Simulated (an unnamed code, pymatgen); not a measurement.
## Simulating diffraction from TiGeBi

Wanted: positions, intensities and indices of the lines of TiGeBi. The structure is made up (other elements in a known structure type) and was relaxed with DFT (PBEsol) in that symmetry; it need not be stable.

Library: pymatgen 2026.9.24; kinematic powder X-ray diffraction, neutral independent atoms without anomalous dispersion, Lorentz-polarisation factor of an unpolarised beam without monochromator.

## Run 1: X-rays of λ = 0.1173 Å

Contents of sample.cif:

```cif
data_sample
_cell_length_a 3.76713
_cell_length_b 3.76713
_cell_length_c 8.26464
_cell_angle_alpha 90.0000
_cell_angle_beta 90.0000
_cell_angle_gamma 90.0000
_space_group_name_H-M_alt 'P4/nmm'
_space_group_IT_number 129
loop_
_space_group_symop_operation_xyz
  'x,y,z'
  '-y+1/2,x+1/2,z'
  '-x,-y,z'
  'y+1/2,-x+1/2,z'
  'x+1/2,-y+1/2,-z'
  '-y,-x,-z'
  '-x+1/2,y+1/2,-z'
  'y,x,-z'
  '-x+1/2,-y+1/2,-z'
  'y,-x,-z'
  'x+1/2,y+1/2,-z'
  '-y,x,-z'
  '-x,y,z'
  'y+1/2,x+1/2,z'
  'x,-y,z'
  '-y+1/2,-x+1/2,z'
loop_
_atom_site_label
_atom_site_type_symbol
_atom_site_fract_x
_atom_site_fract_y
_atom_site_fract_z
_atom_site_occupancy
  Bi1 Bi 0.000000 0.500000 0.37676 1
  Ge1 Ge 0.500000 0.500000 0.000000 1
  Ti1 Ti 0.000000 0.500000 0.76122 1
```

File run.py:

```python
from pymatgen.analysis.diffraction.xrd import XRDCalculator
from pymatgen.core import Structure

s = Structure.from_file("sample.cif")
print(s.composition.formula, "|", len(s), "sites | density %.3f g/cm^3" % s.density)
calc = XRDCalculator(wavelength=0.1173)
pat = calc.get_pattern(s, two_theta_range=(1, 6))
print("2theta      d       I   hkl x multiplicity")
for tt, d, i, hkls in zip(pat.x, pat.d_hkls, pat.y, pat.hkls):
    if i >= 0.1:
        print("%7.3f %7.4f %7.2f  " % (tt, d, i) + " ".join("(" + " ".join(map(str, h["hkl"])) + ")x%d" % h["multiplicity"] for h in hkls))
```

```console
$ python run.py
```

```text
Ti2 Ge2 Bi2 | 6 sites | density 9.330 g/cm^3
2theta      d       I   hkl x multiplicity
  1.626  4.1323    1.42  (0 0 2)x2
  1.961  3.4278   32.74  (1 0 1)x8
  2.414  2.7839  100.00  (1 0 2)x8
  2.440  2.7549   22.91  (0 0 3)x2
  2.523  2.6638   31.54  (1 1 0)x4
  2.651  2.5353   84.46  (1 1 1)x8
  3.002  2.2389   17.28  (1 1 2)x8
  3.023  2.2237   48.50  (1 0 3)x8
  3.253  2.0662    2.03  (0 0 4)x2
  3.510  1.9150    2.86  (1 1 3)x8
  3.569  1.8836   43.44  (2 0 0)x4
  3.660  1.8365    3.85  (2 0 1)x8
  3.922  1.7139    0.76  (2 0 2)x8
  4.067  1.6529    8.48  (0 0 5)x2
  4.072  1.6508   11.76  (2 1 1)x16
  4.117  1.6326   31.60  (1 1 4)x8
  4.309  1.5600   44.62  (2 1 2)x16
  4.323  1.5549   20.53  (2 0 3)x8
  4.441  1.5136   14.37  (1 0 5)x8
  4.677  1.4373   29.01  (2 1 3)x16
  4.787  1.4045    3.42  (1 1 5)x8
  4.830  1.3920    3.19  (2 0 4)x8
  5.048  1.3319   16.18  (2 2 0)x4
  5.113  1.3149    1.64  (2 2 1)x8
  5.197  1.2937   10.44  (1 0 6)x8
  5.304  1.2677    0.34  (2 2 2)x8
  5.412  1.2424   14.79  (2 0 5)x8
  5.416  1.2415    2.80  (3 0 1)x8
  5.495  1.2235    3.65  (1 1 6)x8
  5.596  1.2015   10.59  (3 0 2)x8
  5.607  1.1991    9.66  (2 2 3)x8
  5.644  1.1913    7.13  (3 1 0)x8
  5.695  1.1807    0.39  (0 0 7)x2
  5.699  1.1799   13.71  (2 1 5)x16
  5.702  1.1791   20.61  (3 1 1)x16
  5.874  1.1447    4.45  (3 1 2)x16
  5.885  1.1426    7.29  (3 0 3)x8
  5.968  1.1266    2.91  (1 0 7)x8
```

It took 1.9 s on 4 threads of Arm Neoverse N1 (shared host), peak memory 0.17 GiB.

38 lines are printed; the strongest is 102 at 2.41° (d = 2.784 Å).

**Reading.** The cell of run 1 is tetragonal, P4/nmm. In the true structure no condition holds for general hkl: the lattice is primitive. Further conditions: hk0: h+k=2n (conditions on zones mark glide planes, those on rows screw axes). Absences alone leave P4/n and P4/nmm; intensities must choose among them.

[Logs are printed without paths, hosts, clocks, repeated set-up lines and the standing remarks that a program may print on its own settings, such as how far it seeks lower states.]

[A formula made up here can match a known compound.]
